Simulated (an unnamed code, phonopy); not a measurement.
# AgC (hypothetical): pressure against volume, fitted and tested on a withheld row

System: AgC (hypothetical), 1 Ag and 1 C in the cell, space group Fm-3m. From the study “AgC (hypothetical, Fm-3m): a volume series of phonon spectra”.

Method: DFT PBEsol, scalar-relativistic, plane waves, PAW (unnamed code). Settings shared by all rows: cutoff 420 eV. Imaginary modes appear at V/V0 = 0.97, 0.985, 1, 1.015, 1.03 and 1.05, so too few stable volumes remain for a free-energy fit. In a metal soft modes also hang on the k-mesh and the smearing, which were not converged here.

Computed values, one withheld:

```tsv
volume (Å³/atom)	pressure (GPa)
11.552	5.23
11.731	2.50
11.91	0.00
12.088	-2.29
12.267	-4.38
12.505	?
```

**Question.** What pressure should the row at volume = 12.505 Å³/atom hold? Fit a suitable law to the other rows.

**Law.** The bulk modulus is B = −dP/d ln V, and it changes with volume, so the pressure is fitted as a parabola in u = ln(V/12.088). In symbols, P = c0 + c1 u + c2 u², with pressure in GPa.

**Fit.** Least squares on 5 rows gives c0 = -2.287, c1 = -148.139 and c2 = 387.775.

```tsv
volume (Å³/atom)	u	computed	fit	computed − fit
11.552	-0.045355	5.23	5.229	0.001
11.731	-0.029978	2.50	2.502	-0.002
11.91	-0.014835	0.00	-0.004	0.004
12.088	0	-2.29	-2.287	-0.003
12.267	0.0147	-4.38	-4.381	0.001
```

At V = 12.088, where u = 0, the slope gives B = −dP/d ln V = 148 GPa. The fit crosses zero pressure at u = -0.0149, V = 11.91 Å³/atom.

**Prediction.** At volume = 12.505 Å³/atom, u = 0.033915, so the law predicts -6.865 GPa. The computed value is -6.90 GPa, 0.035 below the prediction (0.5 % of it). The row lies beyond the fitted rows, so this is an extrapolation. The miss is 14 times the rms residual of the fit, 0.003.

Wall times in the study that this comes from, which may hold more runs than are used here (unnamed code, PBEsol, AgC, 2 atoms, cutoff 420 eV), all on 4 threads of Arm Neoverse V2, shared host:

| run | k-mesh | q-mesh | runs | wall time |
| --- | --- | --- | --- | --- |
| SCF | 6×6×6 | – | 1 | 0.88 s |
| cell relaxation | 8×8×8 | – | 1 | 2.1 s |
| cell relaxation | 16×16×16 | – | 2 | 2.4 to 2.7 s each |
| DFPT phonons | 16×16×16 | 4×4×4 | 6 | 4.7 to 5.3 min each |
| SCF | 16×16×16 | – | 5 | 0.73 to 0.96 s each |

[Logs are printed without paths, hosts, clocks, repeated set-up lines and the standing remarks that a program may print on its own settings, such as how far it seeks lower states.]

[Hosts, paths, dates, database ids (printed as entryN), source tags and the programs' standing remarks are cut or masked in the printed files.]

[A step with changed settings may run another functional than the one named; its input shows which.]
